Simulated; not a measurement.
# Lattice dynamics of SrZrO3 (model cell, started as cubic perovskite with Zr in the octahedra)

Task: relax SrZrO3 (model cell, started as cubic perovskite with Zr in the octahedra), then find its harmonic phonons.

Program: an electronic-structure code. Level of theory: DFT LDA, scalar-relativistic, plane waves, PAW; PAW set soft_1. Results are calculated unless marked as measured.

This is a report of a sequence of runs, with most program output left out.

The structure was built from a prototype and need not be the compound's stable phase.

### 1. Set-up

It takes space group Pm-3m (No. 221, cubic). The conventional cell has a = 4.130 Å, b = 4.130 Å, c = 4.130 Å, α = 90.00°, β = 90.00°, γ = 90.00°. Nearest to Sr lie 12 O at 2.92 Å. Zr has 6 O at 2.06 Å nearest. O has 2 Zr at 2.06 Å and 4 Sr at 2.92 Å nearest. Farther neighbours and most contacts between anions are not listed.

### 2. Bringing the structure to rest

Harmonic phonons are second derivatives at a point where the forces vanish, and they are wanted at zero stress, so atoms and cell are relaxed first.

File input.yaml:

```yaml
crystal:
  lattice:
    - [4.13, 0.0, 0.0]
    - [0.0, 4.13, 0.0]
    - [0.0, 0.0, 4.13]
  atoms:
    - { symbol: Sr, position: [0.0, 0.0, 0.0] }
    - { symbol: Zr, position: [0.5, 0.5, 0.5] }
    - { symbol: O, position: [0.5, 0.5, 0.0] }
    - { symbol: O, position: [0.5, 0.0, 0.5] }
    - { symbol: O, position: [0.0, 0.5, 0.5] }
kpoints:
  mp_grid: { grid: [6, 6, 6] }
hamiltonian:
  xc: lda
  pseudopotentials: { kind: paw, paw: { folder: soft_1 }, xc_functional: pbe }
scf:
  occupations: { method: gaussian, width: 0.02 }
output:
  forces: true
  stress: true
  eigenvalues: true
relax:
  adjacent_minimum: "off"
  f_tol: 0.005
  max_steps: 80
  cell: { stress_tol: 0.05 }
```

On the command line:

```sh
$ dft run input.yaml --threads 4 --pin off --max-ram 16384MiB --backend cpu --events-out ev --progress --plain --runs-dir out
```

The job ended after 2.6 s (4 threads of Intel Xeon 6975P-C (Granite Rapids), shared host; peak memory 0.43 GiB; 8.6 s of CPU time).

Relaxation path:

```csv
step,energy less that of the first step (eV),largest force component (eV/Å),pressure (GPa),volume (Å³)
1,0.0000,0.0000,-4.19,70.44
2,-0.0249,0.0000,1.87,68.05
3,-0.0270,0.0000,-0.07,68.77
4,-0.0271,0.0000,0.00,68.74
5*,-0.0233,0.0000,-0.11,68.74
6,-0.0234,0.0000,0.00,68.70
7*,-0.0234,0.0000,0.00,68.70
```

Relaxation steps marked * repeat the geometry before them on a plane-wave basis chosen anew for their cell, so energy and pressure can jump there.

Forces are held to the 48 operations that the run works with; a distortion that breaks them can't arise in this run.

```csv
"conventional cell, symmetrised",before,after,change
a (Å),4.130,4.096,-0.8 %
b (Å),4.130,4.096,-0.8 %
c (Å),4.130,4.096,-0.8 %
volume (Å³/atom),14.09,13.74,-2.5 %
```

The relaxed structure:

```xyz
5
Lattice="4.0957 0.0000 0.0000 0.0000 4.0957 0.0000 0.0000 0.0000 4.0957" Properties=species:S:1:pos:R:3 pbc="T T T"
Sr    0.0000    0.0000    0.0000
Zr    2.0478    2.0478    2.0478
O     2.0478    2.0478    0.0000
O     2.0478    0.0000    2.0478
O     0.0000    2.0478    2.0478
```

Numbers from this step:

```
pressure           : -0.001825 GPa
gap on the k-mesh  : 3.329 eV
volume per atom    : 13.74 Å³
direct gap on mesh : 3.551 eV
```

In this step the volume went from 14.09 to 13.74 Å³/atom.

### 3. Tight relaxation

Phonons need a cell at rest on their own settings, so the relaxation is repeated with tight tolerances on forces and stress, using the mesh and the filling of the phonon run that follows.

File input.yaml:

```yaml
crystal:
  lattice:
    - [4.0956561794, 0.0, 0.0]
    - [0.0, 4.0956561794, 0.0]
    - [0.0, 0.0, 4.0956561794]
  atoms:
    - { symbol: Sr, position: [0.0, 0.0, 0.0] }
    - { symbol: Zr, position: [0.5, 0.5, 0.5] }
    - { symbol: O, position: [0.5, 0.5, 0.0] }
    - { symbol: O, position: [0.5, 0.0, 0.5] }
    - { symbol: O, position: [0.0, 0.5, 0.5] }
kpoints:
  mp_grid: { grid: [8, 8, 8] }
hamiltonian:
  xc: lda
  pseudopotentials: { kind: paw, paw: { folder: soft_1 }, xc_functional: pbe }
scf:
  occupations: { method: fixed }
output:
  forces: true
  stress: true
  eigenvalues: true
  write_density: true
  write_potential: true
  elf: true
  volumetric_format: npy
relax:
  adjacent_minimum: "off"
  f_tol: 0.001
  max_steps: 60
  cell: { stress_tol: 0.01 }
```

Wall time 1.3 s (4 threads); peak memory 0.43 GiB; 4.3 s of CPU time.

Little changed from the start: no atom moved by 0.005 Å and no cell edge by 0.1 %.

Numbers from this step:

* pressure: -0.002898 GPa

Electrostatic potential energy in the ac plane at fractional y = 0.500, with atoms of Zr and O within 0.2 Å of it. With pseudopotentials it is smooth inside the atoms' cores, unlike the true potential.

Ten even steps from '_' (-48 eV) to '@' (14 eV), each cell a mean:
```
@@@@@@@@@@**--::==##@@@@@@@@
@@@@@@@@@@%%++==**@@@@@@@@@@
@@@@@@@@@@@@%%%%%%@@@@@@@@@@
@@@@@@@@%%##****##%%@@@@@@@@
**##@@@@##==::..::++%%@@@@##
--==##%%++::______::##%%**==
..--**%%==..______..**%%==::
::--##%%==..______::**%%++--
++**@@%%**--....::==##@@%%**
@@@@@@@@%%**====++##%%@@@@@@
@@@@@@@@@@%%%%%%%%@@@@@@@@@@
@@@@@@@@@@@@##**##@@@@@@@@@@
@@@@@@@@@@**----==##@@@@@@@@
@@@@@@@@@@++::..--**@@@@@@@@
```
Columns run along a (4.1 Å; values clipped at the 3rd and 97th percentile), rows up along c (4.1 Å). Atoms in or near the plane, at fractional coordinates: Zr at (0.50, 0.50), O at (0.50, 0.00), O at (0.00, 0.50).

ELF in the ac plane at fractional y = 0.500, with atoms of Zr and O within 0.2 Å of it. It is the smooth field of the valence electrons, not physical close to the nuclei.

Ten even steps from '_' (0.02) to '@' (0.81), each cell a mean:
```
____..==%%@@%%##@@@@##--____
______::##@@@@@@@@@@++..____
==--..__::==++++++--..__..--
%%##--..__::--==--..__..++##
@@@@##::::**@@@@%%++..--@@@@
%%@@%%--++@@%%##@@%%--++@@@@
==%%@@==**@@++::##@@==++@@##
**@@@@--++@@**++%%@@--++@@%%
@@@@%%::--##@@@@@@**::==@@@@
@@%%++....--++**++::__::##%%
++==..__..::--==--::..__::==
....__..++%%@@@@%%##--..__..
____..==%%@@@@%%@@@@##--____
____..++@@@@**==%%@@%%==____
```
Columns run along a (4.1 Å), rows up along c (4.1 Å). Atoms in or near the plane, at fractional coordinates: Zr at (0.50, 0.50), O at (0.50, 0.00), O at (0.00, 0.50).

Valence density in the ac plane at fractional y = 0.500, with atoms of Zr and O within 0.2 Å of it. It is the smooth field of the valence electrons, not physical close to the nuclei.

Ten even steps from '0' (0.0 e/Å³) to '9' (7.7 e/Å³), each cell a mean:
```
00000267410000
00000123200000
00000001000000
00000011000000
21000133210001
54101355420024
96211455531137
85101355531026
22000134310012
00000011100000
00000001000000
00000012100000
00000256410000
00000289520000
```
Columns run along a (4.1 Å), rows up along c (4.1 Å). Atoms in or near the plane, at fractional coordinates: Zr at (0.50, 0.50), O at (0.50, 0.00), O at (0.00, 0.50).

The forces vanish by symmetry and the pressure is -0.003 GPa, within the tolerances set. The cell now holds 13.74 Å³/atom.

### 4. Linear response at the zone centre

The zone centre comes first: it holds the modes that light can see, as far as symmetry allows. The response to a homogeneous field gives the Born charges and the dielectric tensor.

input.yaml, the sections that differ from step 3:

```yaml
output:
  eigenvalues: true
phonons:
  method: dfpt
  dielectric: true
  rigid_motions: translations
# crystal, kpoints, hamiltonian, scf: as in step 3
# relax: removed
```

Wall time 24 s (4 threads); peak memory 1.4 GiB.

This step gave:

| Item | Value |
| --- | --- |
| sum-rule residual before enforcement | 6.11e-4 eV/Å² |
| miss of the charge sum rule | 1.88e-5 e |
| point group | m-3m |
| highest optical mode at the zone centre (no LO-TO term) | 593.3 cm⁻¹ |
| lowest optical zone-centre mode | -95.58 cm⁻¹ |
| mean high-frequency dielectric constant | 4.614 |
| largest Born charge (third of the trace) | 5.995 e |
| top of the zone-centre spectrum with the field | 785.0 cm⁻¹ |

Without the LO-TO term. Patterns of degenerate modes are one choice out of their space. The modes at Γ (shares of kinetic energy by element, %) (negative means imaginary):

```csv
mode,frequency (cm⁻¹),symmetry,Sr %,Zr %,O %
1,-95.6,T1u,41,1,57
2,-95.6,T1u,41,1,57
3,-95.6,T1u,41,1,57
4,0.0,acoustic,39,40,21
5,0.0,acoustic,39,40,21
6,0.0,acoustic,39,40,21
7,54.3,T2u,0,0,100
8,54.3,T2u,0,0,100
9,54.3,T2u,0,0,100
10,192.1,T1u,20,54,26
11,192.1,T1u,20,54,26
12,192.1,T1u,20,54,26
13,593.3,T1u,0,4,96
14,593.3,T1u,0,4,96
15,593.3,T1u,0,4,96
```

Displacements in mode 3 (-95.6 cm⁻¹), the largest set to 1:
```
Sr1  0.00  0.17  0.53
Zr2  0.00 -0.03 -0.09
O3   0.00 -0.31 -0.42
O4   0.00 -0.13 -1.00
O5   0.00 -0.31 -1.00
```

Displacements in mode 10 (192.1 cm⁻¹), the largest set to 1:
```
Sr1  0.00 -0.53 -0.15
Zr2  0.00  0.86  0.24
O3   0.00 -1.00  0.00
O4   0.00  0.00 -0.28
O5   0.00 -1.00 -0.28
```

Optical modes at the zone centre, without and with the macroscopic field of the longitudinal modes; each column is sorted by frequency, so a row need not hold one and the same mode. Modes with and without the field, by row:

```csv
rank among optical modes,no field (cm⁻¹),"q along (1, 0, 0) (cm⁻¹)"
1,-95.6,-95.6
2,-95.6,-95.6
3,-95.6,54.3
4,54.3,54.3
5,54.3,54.3
6,54.3,120.6
7,192.1,192.1
8,192.1,192.1
9,192.1,340.5
10,593.3,593.3
11,593.3,593.3
12,593.3,785
```

Born charge (rows field, columns displacement) (e), principal values of the symmetric part by kind of site:

```csv
atom,atoms with these values,low,middle,high,mean
Sr1,1,2.57,2.57,2.57,2.57
Zr2,1,6.00,6.00,6.00,6.00
O3,3,-4.83,-1.87,-1.87,-2.86
```

In full for Sr1:

```
2.57 0.00 0.00
0.00 2.57 0.00
0.00 0.00 2.57
```

High-frequency dielectric tensor:

```
4.61 0.00 0.00
0.00 4.61 0.00
0.00 0.00 4.61
```

Transverse modes; imaginary modes are left out. Lines of the infrared spectrum (strongest = 100):

```csv
position (cm⁻¹),label,relative intensity
54,T2u,0.0
192,T1u,38
593,T1u,100
```

Before it was imposed, the acoustic sum rule was missed by 6.1e-4 eV/Å² and the charge sum rule by 1.9e-5 e. Small misses are needed for a sound result but don't prove that mesh and cutoff are converged. The lowest optical mode is imaginary, 95.6i cm⁻¹, so the energy falls along it.

### 5. Phonons on a q mesh

Stability and thermal properties need the whole zone. Linear response on a 4×4×4 q mesh gives force constants as far as a supercell of that size would, and the tensors from the zone-centre run are typed in so that the long-range dipole term is interpolated apart.

input.yaml, the sections that differ from step 4:

```yaml
phonons:
  method: dfpt
  qmesh: [4, 4, 4]
  temperatures: { t_max: 1000, t_step: 50 }
  qpath:
    path:
      - [[0.0, 0.0, 0.0], [0.0, 0.5, 0.0], [0.5, 0.5, 0.0], [0.0, 0.0, 0.0], [0.5, 0.5, 0.5], [0.0, 0.5, 0.0]]
      - [[0.5, 0.5, 0.5], [0.5, 0.5, 0.0]]
    npoints: 10
  non_analytic_term:
    high_frequency_dielectric_tensor: [[4.6136, 0.0, 0.0], [0.0, 4.6136, 0.0], [0.0, 0.0, 4.6136]]
    born_effective_charges:
      - { species: Sr, tensor: [[2.5732, 0.0, 0.0], [0.0, 2.5732, 0.0], [0.0, 0.0, 2.5732]] }
      - { species: Zr, tensor: [[5.9955, 0.0, 0.0], [0.0, 5.9955, 0.0], [0.0, 0.0, 5.9955]] }
      - { species: O, tensor: [[-1.8704, 0.0, 0.0], [0.0, -1.8704, 0.0], [0.0, 0.0, -4.8279]] }
      - { species: O, tensor: [[-1.8704, 0.0, 0.0], [0.0, -4.8279, 0.0], [0.0, 0.0, -1.8704]] }
      - { species: O, tensor: [[-4.8279, 0.0, 0.0], [0.0, -1.8704, 0.0], [0.0, 0.0, -1.8704]] }
    source: "zone-centre run at this cell"
# crystal, kpoints, hamiltonian, scf, output: as in step 4
```

Wall time 4.6 min (4 threads); peak memory 2.2 GiB; 18 min of CPU time.

Numbers from this step:

| Item | Value |
| --- | --- |
| sum-rule residual before enforcement | 5.89e-5 eV/Å² |
| lowest frequency on the path | -194.6 cm⁻¹ |
| highest frequency on the path or at a solved wavevector | 876.0 cm⁻¹ |
| lowest mode on the q mesh (acoustic modes at Γ apart) | -194.6 cm⁻¹ |

Frequencies (cm⁻¹) solved at each irreducible wavevector; negative means imaginary. Frequencies by wavevector, by row:

```csv
q in reciprocal lattice units,star,mode 1,mode 2,mode 3,mode 4,mode 13,mode 14,mode 15
0 0 0,1,-95.6,-95.6,-95.6,0,593.3,593.3,593.3
0 0 0.25,6,-64.3,-64.3,38.1,38.1,590.1,590.1,797.7
0 0 -0.5,3,26.7,26.7,38.5,38.5,586.5,586.5,805.1
0 0.25 0.25,12,-104.7,-60.6,-18.9,68.8,586.9,623.9,818.5
0 0.25 -0.5,12,-122.8,-31.8,-22.4,46.3,583.4,629.1,829.5
0 -0.5 -0.5,3,-182.9,-66,-66,59.7,580.1,642.9,847.3
0.25 0.25 0.25,8,-118,-89.5,-89.5,49,619.5,619.5,837.3
0.25 0.25 -0.5,12,-140.7,-105.9,-90,42.5,615.1,629.3,848.9
0.25 -0.5 -0.5,6,-188.7,-128,-128,54.9,616.4,637.6,863.3
-0.5 -0.5 -0.5,1,-194.6,-194.6,-194.6,54.4,632.2,632.2,876
```

Interpolated from a 4×4×4 q mesh, with the LO-TO term (at Γ the limit along the path; where Γ stands inside the path, tables give the limit on arrival). Phonon branches along the path, in cm⁻¹:

```csv
point,branch 1,branch 2,branch 3,branch 4,branch 12,branch 13,branch 14,branch 15
Γ,-96,-96,0,0,340,593,593,785
halfway,-64,-64,38,38,374,590,590,798
X,27,27,38,38,411,586,586,805
halfway,-123,-32,-22,46,399,583,629,830
M,-183,-66,-66,60,374,580,643,847
halfway,-105,-61,-19,69,375,587,624,818
Γ,-96,-96,0,0,340,593,593,785
halfway,-118,-90,-90,49,372,620,620,837
R,-195,-195,-195,54,352,632,632,876
halfway,-141,-106,-90,42,388,615,629,849
X,27,27,38,38,411,586,586,805
jump to R,-195,-195,-195,54,352,632,632,876
halfway,-189,-128,-128,55,363,616,638,863
M,-183,-66,-66,60,374,580,643,847
```

Tetrahedra on a 16×16×16 mesh, mean over bins of 10 cm-1. Interpolated from a 4×4×4 q mesh. The phonon density of states by wavenumber; read off at these points:

wavenumber (cm⁻¹), phonon density of states (1/cm⁻¹/cell) and a bar:
```
     -195     0.0009 
     -165     0.0104 #####
     -135     0.0105 #####
     -105     0.0110 #####
      -75     0.0240 ###########
      -65     0.0342 ################
      -55     0.0245 ############
      -25     0.0085 ####
        5     0.0059 ###
       35     0.0113 #####
       45     0.0628 ##############################
       65     0.0302 ##############
       95     0.0239 ###########
      125     0.0218 ##########
      155     0.0210 ##########
      165     0.0354 #################
      185     0.0196 #########
      205     0.0238 ###########
      235     0.0278 #############
      265     0.0251 ############
      295     0.0234 ###########
      325     0.0178 #########
      355     0.0148 #######
      385     0.0309 ###############
      415     0.0001 
      445     0.0000 
      475     0.0000 
      495     0.0000 
      525     0.0000 
      555     0.0000 
      585     0.0284 ##############
      595     0.0433 #####################
      615     0.0267 #############
      635     0.0379 ##################
      645     0.0041 ##
      675     0.0000 
      705     0.0000 
      735     0.0000 
      755     0.0000 
      785     0.0014 #
      815     0.0137 #######
      845     0.0183 #########
      875     0.0022 #
```

The partial phonon density of states has structure finer than the step of the table below, so its rows give means over 50 cm⁻¹, whole bins alone (the curve runs from -202 to 912 cm⁻¹). Peaks (cm⁻¹: height): O -146.4: 0.0121, -111.4: 0.0144, -69.3: 0.0140, 238.9: 0.0169, 379.1: 0.0178, 596.3: 0.034, 841.5: 0.0157; Sr -62.3: 0.0175, 49.8: 0.0391; Zr 154.9: 0.0115, 189.9: 0.0136, 231.9: 0.0120, 274.0: 0.0118, 386.1: 0.00865.

Phonopy on the run's constants, 13x13x13 mesh, Gaussian sigma 8.0 cm-1. Interpolated from a 4×4×4 q mesh. Table of partial phonon density of states by wavenumber; means over each step; values in 1/cm⁻¹/cell:

```csv
wavenumber (cm⁻¹),O,Sr,Zr
-150,0.00989,1.1e-4,5.6e-5
-100,0.0111,0.00372,1.2e-4
-50,0.00922,0.0120,1.8e-4
0,0.00181,0.00374,1.5e-4
50,0.00846,0.0245,0.00251
100,0.00969,0.00858,0.00409
150,0.0115,0.00214,0.00931
200,0.0125,0.00141,0.0103
250,0.0144,0.00127,0.0103
300,0.0110,0.00115,0.00990
350,0.0109,9.3e-4,0.00650
400,0.00813,2.9e-4,0.00491
450,1.3e-5,0,1.4e-5
500,0,0,0
550,6.9e-4,0,3.4e-5
600,0.0270,4.2e-6,9.0e-4
650,0.0113,0,1.0e-4
700,0,0,0
750,4.0e-5,3.6e-7,5.0e-6
800,0.00738,4.1e-5,3.6e-4
850,0.0115,1.9e-5,2.5e-4
```

Symmetry leaves 10 wavevectors to solve. The lowest mode among them, the acoustic zeros apart, lies at q = (-0.5, -0.5, -0.5) and is imaginary, 194.6i cm⁻¹, so the energy falls along it.

### 6. Results

```yaml
space_group_after_relaxation_within_0p01_a: Pm-3m
volume_per_atom: 13.7 Å³
gap_on_the_k_mesh: 3.33 eV
highest_optical_mode_at_the_zone_centre_no_lo_to_term: 593 cm⁻¹
top_of_the_zone_centre_spectrum_with_the_field: 785 cm⁻¹
lowest_optical_zone_centre_mode: -95.6 cm⁻¹
mean_high_frequency_dielectric_constant: 4.61
largest_born_charge_third_of_the_trace: 6.00 e
lowest_mode_on_the_q_mesh_acoustic_modes_at_gamma_apart: -195 cm⁻¹
highest_frequency_on_the_path_or_at_a_solved_wavevector: 876 cm⁻¹
imaginary_modes_on_the_4x4x4_q_mesh: yes
```

What this shows: Modes are clearly imaginary (beyond 10i cm⁻¹) at 9 of the 10 irreducible wavevectors, most at q = (-0.5, -0.5, -0.5) (194.6i cm⁻¹), so this structure is not a minimum of the energy. Without the field, the optical modes at Γ span -96 to 593 cm⁻¹ (negative means imaginary). The highest mode in this list at Γ, 593.3 cm⁻¹, is mostly motion of O (96 % of the kinetic energy). With the macroscopic field of the longitudinal modes the top of the zone-centre spectrum lies at 785 cm⁻¹, against 593 cm⁻¹ without it. Among the real modes, the strongest infrared line is at 593 cm⁻¹. The PAW files were made for PBE and serve the other functionals too. The starting cell was built on a prototype and not taken from a measurement, so the phase need not exist. These are harmonic frequencies at zero temperature: anharmonic shifts, linewidths and thermal expansion are left out.

[Logs are printed without paths, hosts, clocks, repeated set-up lines and the standing remarks that a program may print on its own settings, such as how far it seeks lower states.]

[Hosts, paths, dates, database ids (printed as entryN), source tags and the programs' standing remarks are cut or masked in the printed files.]
